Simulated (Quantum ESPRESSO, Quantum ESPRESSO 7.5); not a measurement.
# Cl-SiSi-Cl chair, 1 layer against a metal electrode: a series in the charge of the slab

Wanted: a table for Cl-SiSi-Cl chair, 1 layer against a metal electrode against the charge of the slab, and what can be fitted to it.

Main program and level: Quantum ESPRESSO 7.5; plane-wave DFT, PBE, GBRV ultrasoft pseudopotentials (geometry by pw.x at PBE-D3(BJ), GBRV ultrasoft).

## 1. The structure

The cell holds 4 atoms: 2 Cl and 2 Si. Its edges and angles: a = 3.663 Å, b = 3.663 Å, c = 21.000 Å, α = 90.0°, β = 90.0°, γ = 120.0°. Vacuum lies along c.

Set-up: The slab is relaxed neutral under PBE-D3(BJ), then held. ESM with bc3: vacuum below and a metal electrode about 6 Å above the top atoms. Fermi-Dirac smearing of 0.004 Ry and a dense mesh. Charges are set per cell from the starting area.

Members 2, 3, 4.5, 6, 7 and 8 took the same steps and show in the table alone.

This sheet is a model structure: its symmetry is held, and its stability is not tested here.

## 2. Relaxing cell and ions of the reference

What the set-up leaves free in this member is relaxed.

Input file ref.relax.in:

```
&control
  prefix = 'ref.relax'
  outdir = './out'
  pseudo_dir = './pseudo'
  nstep = 80
  forc_conv_thr = 0.0004
  calculation = 'vc-relax'
  etot_conv_thr = 1e-06
/
&system
  ibrav = 0
  nat = 4
  ntyp = 2
  ecutwfc = 50
  ecutrho = 250
  vdw_corr = 'grimme-d3'
  dftd3_version = 4
  occupations = 'smearing'
  smearing = 'fd'
  degauss = 0.004
/
&electrons
  conv_thr = 1e-09
  mixing_beta = 0.4
  electron_maxstep = 120
  mixing_mode = 'plain'
/
&ions
/
&cell
  cell_dofree = '2Dxy'
  press_conv_thr = 0.3
/
ATOMIC_SPECIES
  Cl  35.4500  cl_pbe_v1.4.uspp.F.UPF
  Si  28.0850  si_pbe_v1.uspp.F.UPF
CELL_PARAMETERS angstrom
  3.66300000000000 0.00000000000000 0.00000000000000
  -1.83150000000000 3.17225105406240 0.00000000000000
  0.00000000000000 0.00000000000000 21.00000000000000
ATOMIC_POSITIONS crystal
  Cl  0.666666666700 0.333333333300 0.380952380952
  Si  0.666666666700 0.333333333300 0.482380952381
  Si  0.333333333300 0.666666666700 0.517619047619
  Cl  0.333333333300 0.666666666700 0.619047619048
K_POINTS automatic
  12 12 1 0 0 0
```

The run is started by

```
OMP_NUM_THREADS=1 mpirun -n 4 pw.x -nk 4 -in ref.relax.in > ref.relax.out
```

Output:

```text
Program PWSCF v.7.5 starts
[citation notice left out]

     Parallel version (MPI & OpenMP), running on       4 processor cores
     Number of MPI processes:                 4
     Threads/MPI process:                     1

     MPI processes distributed on     1 nodes
[...]
Current dimensions of program PWSCF are:
     Max number of different atomic species (ntypx) = 10
     Max number of k-points (npk) =  40000
     Max angular momentum in pseudopotentials (lmaxx) =  4
     Message from routine setup:
     using ibrav=0 with symmetry is DISCOURAGED, use correct ibrav instead

     K-points division:     npool     =       4
     Subspace diagonalization in iterative solution of the eigenvalue problem:
     a serial algorithm will be used

     G-vector sticks info
     --------------------
     sticks:   dense  smooth     PW     G-vecs:    dense   smooth      PW
     Sum         823     661    199               109933    78791   12703

     Using Slab Decomposition

     bravais-lattice index     =            0
     lattice parameter (alat)  =       6.9221  a.u.
     unit-cell volume          =    1646.7223 (a.u.)^3
     number of atoms/cell      =            4
     number of atomic types    =            2
     number of electrons       =        22.00
     number of Kohn-Sham states=           15
     kinetic-energy cutoff     =      50.0000  Ry
     charge density cutoff     =     250.0000  Ry
     scf convergence threshold =      1.0E-09
     mixing beta               =       0.4000
     number of iterations used =            8  plain     mixing
     energy convergence thresh.=      1.0E-06
     force convergence thresh. =      4.0E-04
     press convergence thresh. =      3.0E-01
     Exchange-correlation= SLA  PW   PBE  PBE
                           (   1   4   3   4   0   0   0)
     nstep                     =           80

     celldm(1)=   6.922067  celldm(2)=   0.000000  celldm(3)=   0.000000
     celldm(4)=   0.000000  celldm(5)=   0.000000  celldm(6)=   0.000000

     crystal axes: (cart. coord. in units of alat)
               a(1) = (   1.000000   0.000000   0.000000 )
               a(2) = (  -0.500000   0.866025   0.000000 )
               a(3) = (   0.000000   0.000000   5.733006 )

     reciprocal axes: (cart. coord. in units 2 pi/alat)
               b(1) = (  1.000000  0.577350 -0.000000 )
               b(2) = (  0.000000  1.154701  0.000000 )
               b(3) = (  0.000000 -0.000000  0.174429 )

     PseudoPot. # 1 for Cl read from file:
     ./pseudo/cl_pbe_v1.4.uspp.F.UPF
     Pseudo is Ultrasoft + core correction, Zval =  7.0
     Generated by new atomic code, or converted to UPF format
     Using radial grid of  909 points,  6 beta functions with:
                l(1) =   0
                l(2) =   0
                l(3) =   1
                l(4) =   1
                l(5) =   2
                l(6) =   2
     Q(r) pseudized with  8 coefficients,  rinner =    1.300   1.300   1.300
                                                       1.300   1.300

     PseudoPot. # 2 for Si read from file:
     ./pseudo/si_pbe_v1.uspp.F.UPF
     Pseudo is Ultrasoft + core correction, Zval =  4.0
     Generated by new atomic code, or converted to UPF format
     Using radial grid of  899 points,  6 beta functions with:
                l(1) =   0
                l(2) =   0
                l(3) =   1
                l(4) =   1
                l(5) =   2
                l(6) =   2
     Q(r) pseudized with  8 coefficients,  rinner =    0.900   0.900   0.900
                                                       0.900   0.900

     atomic species   valence    mass     pseudopotential
     Cl                7.00    35.45000     Cl( 1.00)
     Si                4.00    28.08500     Si( 1.00)

     12 Sym. Ops., with inversion, found

   Cartesian axes

     site n.     atom                  positions (alat units)
         1        Cl     tau(   1) = (   0.5000000   0.2886751   2.1840022  )
         2        Si     tau(   2) = (   0.5000000   0.2886751   2.7654928  )
         3        Si     tau(   3) = (  -0.0000000   0.5773503   2.9675130  )
         4        Cl     tau(   4) = (  -0.0000000   0.5773503   3.5490035  )

     --------------------------------------------
     DFT-D3 Dispersion Correction (3-body terms):
     --------------------------------------------
       Reference C6 values for interpolation:

         atom   Coordination number   C6
         Si         0.000           635.71
         Si         0.951           540.53
         Si         1.944           466.25
         Si         2.941           443.01
         Si         3.868           299.55
         Cl         0.000           184.69
         Cl         0.997           180.80

       Values used:

         atom   Coordination number  R0_AB[au]  C6      C8
         Cl         1.142            2.933    180.82   7544.44
         Si         4.141            3.583    300.07  21463.34
         Si         4.141            3.583    300.07  21463.34
         Cl         1.142            2.933    180.82   7544.44

         Molecular C6 ( Ry / a.u.^6 ) =      3751.30

     number of k points=    19  Fermi-Dirac smearing, width (Ry)=  0.0040
                       cart. coord. in units 2pi/alat
        k(    1) = (   0.0000000   0.0000000   0.0000000), wk =   0.0138889
        k(    2) = (   0.0000000   0.0962250   0.0000000), wk =   0.0833333
        k(    3) = (   0.0000000   0.1924501   0.0000000), wk =   0.0833333
        k(    4) = (   0.0000000   0.2886751   0.0000000), wk =   0.0833333
        k(    5) = (   0.0000000   0.3849002   0.0000000), wk =   0.0833333
        k(    6) = (   0.0000000   0.4811252   0.0000000), wk =   0.0833333
        k(    7) = (   0.0000000  -0.5773503   0.0000000), wk =   0.0416667
        k(    8) = (   0.0833333   0.1443376   0.0000000), wk =   0.0833333
        k(    9) = (   0.0833333   0.2405626   0.0000000), wk =   0.1666667
        k(   10) = (   0.0833333   0.3367877   0.0000000), wk =   0.1666667
[...]
k(   19) = (   0.3333333   0.5773503   0.0000000), wk =   0.0277778

     Dense  grid:   109933 G-vectors     FFT dimensions: (  36,  36, 200)

     Smooth grid:    78791 G-vectors     FFT dimensions: (  32,  32, 180)

     Estimated max dynamical RAM per process >     180.93 MB

     Estimated total dynamical RAM >     643.20 MB

     Initial potential from superposition of free atoms

     starting charge      21.9986, renormalised to      22.0000

     negative rho (up, down):  2.958E-02 0.000E+00
[...]
number of bfgs steps    =   1

     enthalpy           old  =     -85.9985460762 Ry
     enthalpy           new  =     -86.0089192023 Ry

     CASE: enthalpy          _new < enthalpy          _old

     new trust radius        =       0.0624268659 bohr
     new conv_thr            =       0.0000000003 Ry

     new unit-cell volume =   1691.17159 a.u.^3 (   250.60577 Ang^3 )
     density =      0.84198 g/cm^3

CELL_PARAMETERS (angstrom)
   3.712107744   0.000000000   0.000000000
  -1.856053872   3.214779608   0.000000000
   0.000000000   0.000000000  21.000000000

ATOMIC_POSITIONS (crystal)
Cl               0.6666666667        0.3333333333        0.3823781195
Si               0.6666666667        0.3333333333        0.4800206484
Si               0.3333333333        0.6666666667        0.5199793516
Cl               0.3333333333        0.6666666667        0.6176218805

[...]
NEW-OLD atomic charge density approx. for the potential
     New effective cutoffs (rho, wfc):  248.90   49.96

     negative rho (up, down):  2.831E-02 0.000E+00

     total cpu time spent up to now is       44.8 secs

     per-process dynamical memory:    96.7 Mb

     Self-consistent Calculation

     iteration #  1     ecut=    50.00 Ry     beta= 0.40
     Davidson diagonalization with overlap
     ethr =  1.00E-06,  avg # of iterations =  6.9

     negative rho (up, down):  2.834E-02 0.000E+00

     total cpu time spent up to now is       47.8 secs

     total energy              =     -86.01245151 Ry
     estimated scf accuracy    <       0.00046475 Ry

[...]
iteration #  8     ecut=    50.00 Ry     beta= 0.40
[...]
negative rho (up, down):  2.842E-02 0.000E+00

[...]
End of self-consistent calculation

[...]
the Fermi energy is    -1.1969 ev

!    total energy              =     -86.01257784 Ry
     estimated scf accuracy    <          3.1E-11 Ry
     smearing contrib. (-TS)   =      -0.00000039 Ry
     internal energy E=F+TS    =     -86.01257745 Ry

     The total energy is F=E-TS. E is the sum of the following terms:
     one-electron contribution =    -420.94799880 Ry
     hartree contribution      =     214.93072573 Ry
     xc contribution           =     -27.58266013 Ry
     ewald contribution        =     147.64303926 Ry
     DFT-D3 Dispersion         =      -0.05568351 Ry

     convergence has been achieved in   8 iterations

     negative rho (up, down):  2.842E-02 0.000E+00

     Forces acting on atoms (cartesian axes, Ry/au):

     atom    1 type  1   force =    -0.00000000   -0.00000000   -0.00808027
     atom    2 type  2   force =    -0.00000000    0.00000000    0.01834554
     atom    3 type  2   force =     0.00000000   -0.00000000   -0.01834554
     atom    4 type  1   force =    -0.00000000   -0.00000000    0.00808027

     Total force =     0.028350     Total SCF correction =     0.000013

     Computing stress (Cartesian axis) and pressure

     negative rho (up, down):  2.842E-02 0.000E+00
          total   stress  (Ry/bohr**3)                   (kbar)     P=       13.63
   0.00012548  -0.00000000  -0.00000000           18.46       -0.00       -0.00
  -0.00000000   0.00012548  -0.00000000           -0.00       18.46       -0.00
   0.00000000   0.00000000   0.00002691            0.00        0.00        3.96

     Energy error            =      3.7E-03 Ry
     Gradient error          =      1.8E-02 Ry/Bohr
     Cell gradient error     =      1.8E+01 kbar

     number of scf cycles    =   3
     number of bfgs steps    =   2

     enthalpy           old  =     -86.0089192023 Ry
     enthalpy           new  =     -86.0125778383 Ry

     CASE: enthalpy          _new < enthalpy          _old

     new trust radius        =       0.0796494840 bohr
     new conv_thr            =       0.0000000005 Ry

     new unit-cell volume =   1724.08513 a.u.^3 (   255.48306 Ang^3 )
     density =      0.82590 g/cm^3

CELL_PARAMETERS (angstrom)
   3.748056156   0.000000000   0.000000000
  -1.874028078   3.245911846   0.000000000
   0.000000000   0.000000000  21.000000000

ATOMIC_POSITIONS (crystal)
Cl               0.6666666667        0.3333333333        0.3825321061
Si               0.6666666667        0.3333333333        0.4799687563
Si               0.3333333333        0.6666666667        0.5200312437
Cl               0.3333333333        0.6666666667        0.6174678939

[...]
NEW-OLD atomic charge density approx. for the potential
     New effective cutoffs (rho, wfc):  248.84   49.93

     negative rho (up, down):  2.833E-02 0.000E+00

     total cpu time spent up to now is       63.0 secs

     per-process dynamical memory:    96.7 Mb

[...]
!    total energy              =     -86.01588047 Ry
[...]
Total force =     0.042964     Total SCF correction =     0.000010
[...]
number of bfgs steps    =   3
[...]
new trust radius        =       0.0876144324 bohr
[...]
!    total energy              =     -86.01918130 Ry
[...]
Total force =     0.039813     Total SCF correction =     0.000035
[...]
number of bfgs steps    =   4
[...]
new trust radius        =       0.1314216485 bohr
[...]
!    total energy              =     -86.02256674 Ry
[...]
Total force =     0.024181     Total SCF correction =     0.000071
[...]
number of bfgs steps    =   5
[...]
new trust radius        =       0.0992744282 bohr
[...]
!    total energy              =     -86.02362765 Ry
[...]
Total force =     0.011194     Total SCF correction =     0.000048
[...]
number of bfgs steps    =   6
[...]
new trust radius        =       0.0131843472 bohr
[...]
!    total energy              =     -86.02376289 Ry
[...]
Total force =     0.008650     Total SCF correction =     0.000005
[...]
number of bfgs steps    =   7
[...]
new trust radius        =       0.0145027819 bohr
[...]
!    total energy              =     -86.02392427 Ry
[...]
Total force =     0.005702     Total SCF correction =     0.000012
[...]
number of bfgs steps    =   8
[...]
new trust radius        =       0.0138113993 bohr
[...]
!    total energy              =     -86.02399305 Ry
[...]
Total force =     0.003078     Total SCF correction =     0.000015
[...]
number of bfgs steps    =   9
[...]
new trust radius        =       0.0044055609 bohr
[...]
!    total energy              =     -86.02400062 Ry
[...]
Total force =     0.001230     Total SCF correction =     0.000003
[...]
number of bfgs steps    =  10
[...]
new trust radius        =       0.0012680293 bohr
[...]
Self-consistent Calculation

     iteration #  1     ecut=    50.00 Ry     beta= 0.40
     Davidson diagonalization with overlap
     ethr =  1.00E-06,  avg # of iterations =  2.0

     Threshold (ethr) on eigenvalues was too large:
     Diagonalizing with lowered threshold

     Davidson diagonalization with overlap
     ethr =  2.30E-09,  avg # of iterations =  3.2

     negative rho (up, down):  2.859E-02 0.000E+00

     total cpu time spent up to now is      210.7 secs

     total energy              =     -86.02400140 Ry
     estimated scf accuracy    <       0.00000074 Ry

     iteration #  2     ecut=    50.00 Ry     beta= 0.40
[...]
[key lines of the parts left out:]
the Fermi energy is    -1.8807 ev
```

It took 4.5 min on 4 MPI ranks of Arm Neoverse V1, shared host; peak memory 0.93 GiB; 18 min of CPU time.

Relaxation path:

| step | energy less that of the first step (eV) | largest force (eV/Å) | volume (Å³) |
| --- | --- | --- | --- |
| 1 | 0.0000 | 1.6188 | 244.02 |
| 2 | -0.1411 | 0.3452 | 246.82 |
| 3 | -0.1909 | 0.4717 | 250.61 |
| 4 | -0.2358 | 0.7213 | 255.48 |
| 5 | -0.2808 | 0.6876 | 260.90 |
| 6 | -0.3268 | 0.4386 | 269.14 |
| 7 | -0.3413 | 0.1596 | 275.44 |
| 8 | -0.3431 | 0.1347 | 276.29 |
| 9 | -0.3453 | 0.1034 | 276.63 |
| 10 | -0.3462 | 0.0401 | 276.27 |
| 11 | -0.3463 | 0.0190 | 275.98 |
| 12 | -0.3463 | 0.0031 | 275.90 |
| 13 | -0.3463 | 0.0004 | 275.92 |
| 14 | -0.3473 | 0.0004 | 275.92 |

| cell as run | before | after | change |
| --- | --- | --- | --- |
| a (Å) | 3.663 | 3.895 | +6.3 % |
| b (Å) | 3.663 | 3.895 | +6.3 % |

The atoms that moved most (Å, along periodic axes as changes of fractional coordinates times the final cell, across vacuum about the mean position):

| atom | dx | dy | dz | length |
| --- | --- | --- | --- | --- |
| Cl4 | 0.000 | 0.000 | -0.060 | 0.060 |
| Cl1 | 0.000 | 0.000 | 0.060 | 0.060 |

Final coordinates:

```xyz
4
Lattice="3.8951 0.0000 0.0000 -1.9475 3.3732 0.0000 0.0000 0.0000 21.0000" Properties=species:S:1:pos:R:3
Cl    1.9475    1.1244    8.0599
Si    1.9475    1.1244   10.1346
Si    0.0000    2.2488   10.8654
Cl    0.0000    2.2488   12.9401
```

 The last row is no step: it is a fresh SCF in the final cell with a new plane-wave basis, -1 meV from the row before.

Numbers from this step:

| Property | Result |
| --- | --- |
| free energy | -1170.4171 eV |
| Fermi energy | -1.874 eV |

(Continued in part 2 of 3.)

[Logs are printed without paths, hosts, clocks, repeated set-up lines and the standing remarks that a program may print on its own settings, such as how far it seeks lower states.]

[Hosts, paths, dates, database ids (printed as entryN), source tags and the programs' standing remarks are cut or masked in the printed files.]

[Maps of the electrostatic potential energy from the unnamed code leave out the sawtooth potential of an applied field or a dipole correction, so their vacuum need not be flat; planar profiles and work functions include it.]
